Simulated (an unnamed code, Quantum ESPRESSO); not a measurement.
# Complex bands of CdF2, fluorite type, lattice constant set to 5.538 Å, part 3 of 4

How good a tunnel barrier is CdF2, fluorite type, lattice constant set to 5.538 Å?

Quantum ESPRESSO 7.5; plane-wave DFT, LDA, GBRV ultrasoft pseudopotentials; cross-check by the unnamed code with PAW datasets.

So far. Step 2 (Ground state): The run needed 9 iterations to bring the estimated error under 1e-09 Ry.

## Step 4: Complex band structure

Level of this step: complex band structure by pwcond; plane-wave DFT, LDA, GBRV ultrasoft pseudopotentials (Quantum ESPRESSO).

cbs.w.in

```
&inputcond
  outdir = './out'
  prefixl = 'scf'
  band_file = 'cbs.w'
  ikind = 0
  ewind = 1.0
  epsproj = 1e-05
  nz1 = 7
  energy0 = 9.9
  denergy = -0.3
/
4
  0.00000000 0.00000000 1.00000000
  0.50000000 0.00000000 1.00000000
  0.50000000 0.50000000 1.00000000
  0.25000000 0.00000000 1.00000000
41
```

The run is started by

```sh
> OMP_NUM_THREADS=1 mpirun -n 2 pwcond.x -in cbs.w.in > cbs.w.out
```

The program printed:

```text
[banner, memory and clock lines left out]
Program PWCOND v.7.5 starts
[citation notice left out]

[...]
./out/scf.save/

[...]
negative rho (up, down):  3.749E-02 0.000E+00
     Reading collected, re-writing distributed wavefunctions

===== INPUT FILE containing the left lead =====

     GEOMETRY:

     lattice parameter (alat)  =       7.4001  a.u.
     the volume                =     573.0935 (a.u.)^3
     the cross section         =      54.7613 (a.u.)^2
     l of the unit cell        =       1.4142 (alat)
     number of atoms/cell      =            6
     number of atomic types    =            2

     crystal axes: (cart. coord. in units of alat)
               a(1) = (  1.0000  0.0000  0.0000 )
               a(2) = (  0.0000  1.0000  0.0000 )
               a(3) = (  0.0000  0.0000  1.4142 )

   Cartesian axes

     site n.     atom                  positions (alat units)
          1        Cd     tau(  1)=(  0.0000  0.0000  1.4142  )
          2        F      tau(  2)=(  0.5000  0.0000  0.3536  )
          3        F      tau(  3)=(  0.0000  0.5000  0.3536  )
          4        Cd     tau(  4)=(  0.5000  0.5000  0.7071  )
          5        F      tau(  5)=(  0.5000  0.0000  1.0607  )
          6        F      tau(  6)=(  0.0000  0.5000  1.0607  )

     nr1s                      =           30
     nr2s                      =           30
     nr3s                      =           45
     nr1sx                     =           30
     nr2sx                     =           30
     nr3sx                     =           45
     nr1                       =           36
     nr2                       =           36
     nr3                       =           48
     nr1x                      =           36
     nr2x                      =           36
     nr3x                      =           48

 _______________________________
  Radii of nonlocal spheres:

     type       ibeta     ang. mom.          radius (alat units)
       Cd         1         0                    0.3174
       Cd         2         0                    0.3174
       Cd         3         1                    0.3174
       Cd         4         1                    0.3174
       Cd         5         2                    0.3174
       Cd         6         2                    0.3174
       F          1         0                    0.1908
       F          2         0                    0.1908
       F          3         1                    0.1908
       F          4         1                    0.1908
----- General information -----

----- Complex band structure calculation -----

     nrx                       =           30
     nry                       =           30
     nz1                       =            7

     energy0               =         9.9E+00
     denergy               =        -3.0E-01
     nenergy               =         41
     ecut2d                =         4.0E+01
     ewind                 =         1.0E+00
     epsproj               =         1.0E-05

     number of k_|| points=    4
                       cryst. coord.
        k(    1) = (   0.0000000   0.0000000), wk =   0.2500000
        k(    2) = (   0.5000000   0.0000000), wk =   0.2500000
        k(    3) = (   0.5000000   0.5000000), wk =   0.2500000
        k(    4) = (   0.2500000   0.0000000), wk =   0.2500000
----- Information about left lead -----

     nocros                   =           18
     noins                    =           50
     norb                     =           86
     norbf                    =           86
     nrz                      =           45

      iorb      type   ibeta   ang. mom.   m       position (alat)
        1        1       1        0        1   taunew(   1)=(  0.0000  0.0000  0.0000)
        2        1       2        0        1   taunew(   2)=(  0.0000  0.0000  0.0000)
[...]
86        1       6        2        5   taunew(  86)=(  0.0000  0.0000  1.4142)
 ngper, shell number =          177          27
 ngper, n2d =          177          86
---  E-Ef =    9.9000000  k =    0.0000000   0.0000000
---  ie =          1  ik =          1
 Nchannels of the left tip =            1
 Right moving states:
   k1(2pi/a)   k2(2pi/a)   E-Ef (eV)
  -0.4970160  -0.0000000   9.9000000
 Left moving states:
   k1(2pi/a)   k2(2pi/a)   E-Ef (eV)
   0.4970160  -0.0000000   9.9000000

---  E-Ef =    9.6000000  k =    0.0000000   0.0000000
---  ie =          2  ik =          1
 Nchannels of the left tip =            1
 Right moving states:
   k1(2pi/a)   k2(2pi/a)   E-Ef (eV)
   0.4204803   0.0000000   9.6000000
 Left moving states:
   k1(2pi/a)   k2(2pi/a)   E-Ef (eV)
  -0.4204803   0.0000000   9.6000000
[... further energies and points left out ...]
---  E-Ef =   -1.8000000  k =    0.2500000   0.0000000
---  ie =         40  ik =          4
 Nchannels of the left tip =           43
 Right moving states:
   k1(2pi/a)   k2(2pi/a)   E-Ef (eV)
   0.2738334   0.0000000  -1.8000000
   0.4270441   0.0000000  -1.8000000
  -0.4511689  -0.0000000  -1.8000000
  -0.4511689  -0.0000000  -1.8000000
  -0.4511689  -0.0000000  -1.8000000
  -0.4511689  -0.0000000  -1.8000000
  -0.4511689  -0.0000000  -1.8000000
  -0.4511689  -0.0000000  -1.8000000
  -0.4511689  -0.0000000  -1.8000000
  -0.4511689  -0.0000000  -1.8000000
  -0.4511689  -0.0000000  -1.8000000
  -0.4511689  -0.0000000  -1.8000000
  -0.4511693   0.0000000  -1.8000000
  -0.4511699   0.0000000  -1.8000000
  -0.4511706  -0.0000000  -1.8000000
  -0.4511731  -0.0000000  -1.8000000
  -0.4511763   0.0000000  -1.8000000
  -0.4511830   0.0000000  -1.8000000
  -0.4511880   0.0000000  -1.8000000
  -0.4511939   0.0000000  -1.8000000
  -0.4511946   0.0000000  -1.8000000
  -0.4512540   0.0000000  -1.8000000
  -0.4512927   0.0000000  -1.8000000
  -0.4513296   0.0000000  -1.8000000
  -0.4513707   0.0000000  -1.8000000
  -0.4513961   0.0000000  -1.8000000
  -0.4514006  -0.0000000  -1.8000000
  -0.4515718  -0.0000000  -1.8000000
  -0.4516153   0.0000000  -1.8000000
  -0.4518885  -0.0000000  -1.8000000
  -0.4523776   0.0000000  -1.8000000
  -0.4526734   0.0000000  -1.8000000
  -0.4533703   0.0000000  -1.8000000
  -0.4550580  -0.0000000  -1.8000000
  -0.4556222  -0.0000000  -1.8000000
  -0.4571048  -0.0000000  -1.8000000
   0.4600223   0.0000000  -1.8000000
  -0.4606574  -0.0000000  -1.8000000
  -0.4631225  -0.0000000  -1.8000000
  -0.4699734   0.0000000  -1.8000000
   0.4708124   0.0000000  -1.8000000
  -0.4930672  -0.0000000  -1.8000000
   0.4945136  -0.0000000  -1.8000000
 Left moving states:
   k1(2pi/a)   k2(2pi/a)   E-Ef (eV)
  -0.2738334  -0.0000000  -1.8000000
  -0.4270441   0.0000000  -1.8000000
   0.4511689  -0.0000000  -1.8000000
   0.4511689  -0.0000000  -1.8000000
   0.4511689  -0.0000000  -1.8000000
   0.4511689  -0.0000000  -1.8000000
   0.4511689  -0.0000000  -1.8000000
   0.4511689  -0.0000000  -1.8000000
   0.4511689  -0.0000000  -1.8000000
   0.4511689  -0.0000000  -1.8000000
   0.4511689  -0.0000000  -1.8000000
   0.4511689   0.0000000  -1.8000000
   0.4511693   0.0000000  -1.8000000
   0.4511699  -0.0000000  -1.8000000
   0.4511706  -0.0000000  -1.8000000
   0.4511731  -0.0000000  -1.8000000
   0.4511763   0.0000000  -1.8000000
   0.4511830  -0.0000000  -1.8000000
   0.4511880  -0.0000000  -1.8000000
   0.4511939   0.0000000  -1.8000000
   0.4511946  -0.0000000  -1.8000000
   0.4512540  -0.0000000  -1.8000000
   0.4512927  -0.0000000  -1.8000000
   0.4513296   0.0000000  -1.8000000
   0.4513707   0.0000000  -1.8000000
   0.4513961   0.0000000  -1.8000000
   0.4514006   0.0000000  -1.8000000
   0.4515718  -0.0000000  -1.8000000
   0.4516153  -0.0000000  -1.8000000
   0.4518885  -0.0000000  -1.8000000
   0.4523776   0.0000000  -1.8000000
   0.4526734   0.0000000  -1.8000000
   0.4533703   0.0000000  -1.8000000
   0.4550580  -0.0000000  -1.8000000
   0.4556222   0.0000000  -1.8000000
   0.4571048  -0.0000000  -1.8000000
  -0.4600223   0.0000000  -1.8000000
   0.4606574  -0.0000000  -1.8000000
   0.4631225  -0.0000000  -1.8000000
   0.4699734   0.0000000  -1.8000000
  -0.4708124   0.0000000  -1.8000000
   0.4930672   0.0000000  -1.8000000
  -0.4945136   0.0000000  -1.8000000

---  E-Ef =   -2.1000000  k =    0.2500000   0.0000000
---  ie =         41  ik =          4
 Nchannels of the left tip =           44
 Right moving states:
   k1(2pi/a)   k2(2pi/a)   E-Ef (eV)
   0.1149302  -0.0000000  -2.1000000
   0.2379432  -0.0000000  -2.1000000
   0.2490855  -0.0000000  -2.1000000
  -0.3003855  -0.0000000  -2.1000000
   0.3999548  -0.0000000  -2.1000000
   0.4278762  -0.0000000  -2.1000000
   0.4425297  -0.0000000  -2.1000000
   0.4687855  -0.0000000  -2.1000000
   0.4765112   0.0000000  -2.1000000
   0.4792700  -0.0000000  -2.1000000
   0.4832854   0.0000000  -2.1000000
   0.4849497  -0.0000000  -2.1000000
   0.4855836   0.0000000  -2.1000000
   0.4874765  -0.0000000  -2.1000000
   0.4882576  -0.0000000  -2.1000000
   0.4885892  -0.0000000  -2.1000000
   0.4891374   0.0000000  -2.1000000
   0.4894434   0.0000000  -2.1000000
   0.4894922   0.0000000  -2.1000000
   0.4896840   0.0000000  -2.1000000
   0.4896891   0.0000000  -2.1000000
   0.4897176   0.0000000  -2.1000000
   0.4897635   0.0000000  -2.1000000
   0.4898050   0.0000000  -2.1000000
   0.4898482   0.0000000  -2.1000000
   0.4899149   0.0000000  -2.1000000
   0.4899156   0.0000000  -2.1000000
   0.4899222  -0.0000000  -2.1000000
   0.4899278   0.0000000  -2.1000000
   0.4899353   0.0000000  -2.1000000
   0.4899389  -0.0000000  -2.1000000
   0.4899418   0.0000000  -2.1000000
   0.4899425   0.0000000  -2.1000000
   0.4899431   0.0000000  -2.1000000
   0.4899436   0.0000000  -2.1000000
   0.4899436   0.0000000  -2.1000000
   0.4899436   0.0000000  -2.1000000
   0.4899436   0.0000000  -2.1000000
   0.4899436   0.0000000  -2.1000000
   0.4899436   0.0000000  -2.1000000
   0.4899436   0.0000000  -2.1000000
   0.4899436   0.0000000  -2.1000000
   0.4899436   0.0000000  -2.1000000
   0.4899436   0.0000000  -2.1000000
 Left moving states:
   k1(2pi/a)   k2(2pi/a)   E-Ef (eV)
  -0.1149302  -0.0000000  -2.1000000
  -0.2379432  -0.0000000  -2.1000000
  -0.2490855  -0.0000000  -2.1000000
   0.3003855  -0.0000000  -2.1000000
  -0.3999548   0.0000000  -2.1000000
  -0.4278762  -0.0000000  -2.1000000
  -0.4425297  -0.0000000  -2.1000000
  -0.4687855   0.0000000  -2.1000000
  -0.4765112  -0.0000000  -2.1000000
  -0.4792700  -0.0000000  -2.1000000
  -0.4832854   0.0000000  -2.1000000
  -0.4849497   0.0000000  -2.1000000
  -0.4855836  -0.0000000  -2.1000000
  -0.4874765   0.0000000  -2.1000000
  -0.4882576  -0.0000000  -2.1000000
  -0.4885892   0.0000000  -2.1000000
  -0.4891374  -0.0000000  -2.1000000
  -0.4894434  -0.0000000  -2.1000000
  -0.4894922   0.0000000  -2.1000000
  -0.4896840   0.0000000  -2.1000000
  -0.4896891   0.0000000  -2.1000000
  -0.4897176   0.0000000  -2.1000000
  -0.4897635   0.0000000  -2.1000000
  -0.4898050  -0.0000000  -2.1000000
  -0.4898482  -0.0000000  -2.1000000
  -0.4899149  -0.0000000  -2.1000000
  -0.4899156  -0.0000000  -2.1000000
  -0.4899222  -0.0000000  -2.1000000
  -0.4899278   0.0000000  -2.1000000
  -0.4899353  -0.0000000  -2.1000000
  -0.4899389  -0.0000000  -2.1000000
  -0.4899418   0.0000000  -2.1000000
  -0.4899425  -0.0000000  -2.1000000
  -0.4899431   0.0000000  -2.1000000
  -0.4899436   0.0000000  -2.1000000
  -0.4899436  -0.0000000  -2.1000000
  -0.4899436  -0.0000000  -2.1000000
  -0.4899436  -0.0000000  -2.1000000
  -0.4899436  -0.0000000  -2.1000000
  -0.4899436  -0.0000000  -2.1000000
  -0.4899436  -0.0000000  -2.1000000
  -0.4899436  -0.0000000  -2.1000000
  -0.4899436  -0.0000000  -2.1000000
  -0.4899436  -0.0000000  -2.1000000

[...]
```

The run finished, but its numbers are not taken as the system's. The fault: channel counts that the second code doesn't bear out, a failure of the reduced basis or of the integration along z.

## Step 5: Complex bands with pwcond.x, with ikind = 1

Another try, with an input changed as a hurried user might.

cbs.bad.in

```
&inputcond
  outdir = './out'
  prefixl = 'scf'
  tran_file = 'cbs.bad.dat'
  ikind = 1
  ewind = 4.0
  epsproj = 1e-05
  nz1 = 7
  energy0 = 9.9
  denergy = -0.3
/
4
  0.00000000 0.00000000 1.00000000
  0.50000000 0.00000000 1.00000000
  0.50000000 0.50000000 1.00000000
  0.25000000 0.00000000 1.00000000
41
```

The run is started by

```sh
> OMP_NUM_THREADS=1 mpirun -n 2 pwcond.x -in cbs.bad.in > cbs.bad.out
```

The program printed:

```text
[banner, memory and clock lines left out]
Program PWCOND v.7.5 starts

          URL

     ./out/scf.save/

     IMPORTANT: XC functional enforced from input :
     Exchange-correlation= PZ
                           (   1   1   0   0   0   0   0)
     Any further DFT definition will be discarded
     Please, verify this is what you really want

     Check: negative core charge=   -0.000002

     negative rho (up, down):  3.749E-02 0.000E+00
     Reading collected, re-writing distributed wavefunctions

===== INPUT FILE containing the left lead =====

     GEOMETRY:

     lattice parameter (alat)  =       7.4001  a.u.
     the volume                =     573.0935 (a.u.)^3
     the cross section         =      54.7613 (a.u.)^2
     l of the unit cell        =       1.4142 (alat)
     number of atoms/cell      =            6
     number of atomic types    =            2

     crystal axes: (cart. coord. in units of alat)
               a(1) = (  1.0000  0.0000  0.0000 )
               a(2) = (  0.0000  1.0000  0.0000 )
               a(3) = (  0.0000  0.0000  1.4142 )

   Cartesian axes

     site n.     atom                  positions (alat units)
          1        Cd     tau(  1)=(  0.0000  0.0000  1.4142  )
          2        F      tau(  2)=(  0.5000  0.0000  0.3536  )
          3        F      tau(  3)=(  0.0000  0.5000  0.3536  )
          4        Cd     tau(  4)=(  0.5000  0.5000  0.7071  )
          5        F      tau(  5)=(  0.5000  0.0000  1.0607  )
          6        F      tau(  6)=(  0.0000  0.5000  1.0607  )

     nr1s                      =           30
     nr2s                      =           30
     nr3s                      =           45
     nr1sx                     =           30
     nr2sx                     =           30
     nr3sx                     =           45
     nr1                       =           36
     nr2                       =           36
     nr3                       =           48
     nr1x                      =           36
     nr2x                      =           36
     nr3x                      =           48

 _______________________________
  Radii of nonlocal spheres:

     type       ibeta     ang. mom.          radius (alat units)
       Cd         1         0                    0.3174
       Cd         2         0                    0.3174
       Cd         3         1                    0.3174
       Cd         4         1                    0.3174
       Cd         5         2                    0.3174
       Cd         6         2                    0.3174
       F          1         0                    0.1908
       F          2         0                    0.1908
       F          3         1                    0.1908
       F          4         1                    0.1908

 %%%%%%%%%%%%%%%%%%%%%%%%%%%%%%%%%%%%%%%%%%%%%%%%%%%%%%%%%%%%%%%%%%%%%%%%%%%%%%
     Error in routine do_cond (1):
     different cut-offs on left lead and scattering region
 %%%%%%%%%%%%%%%%%%%%%%%%%%%%%%%%%%%%%%%%%%%%%%%%%%%%%%%%%%%%%%%%%%%%%%%%%%%%%%

     stopping ...
[the rest left out]
```

The program refused the input before any cycle.

The fault put into the input: a transmission asked without a scattering region (inputcond.ikind = 1).

The message: “do_cond (1): different cut-offs on left lead and scattering region”. ikind = 1 needs a scattering region, which this input doesn't give; ikind = 0 solves the crystal alone.

(Part 3 of 4 ends here.)

[Logs are printed without paths, hosts, clocks, repeated set-up lines and the standing remarks that a program may print on its own settings, such as how far it seeks lower states.]

[Hosts, paths, dates, database ids (printed as entryN), source tags and the programs' standing remarks are cut or masked in the printed files.]

[Maps of the electrostatic potential energy from the unnamed code leave out the sawtooth potential of an applied field or a dipole correction, so their vacuum need not be flat; planar profiles and work functions include it.]
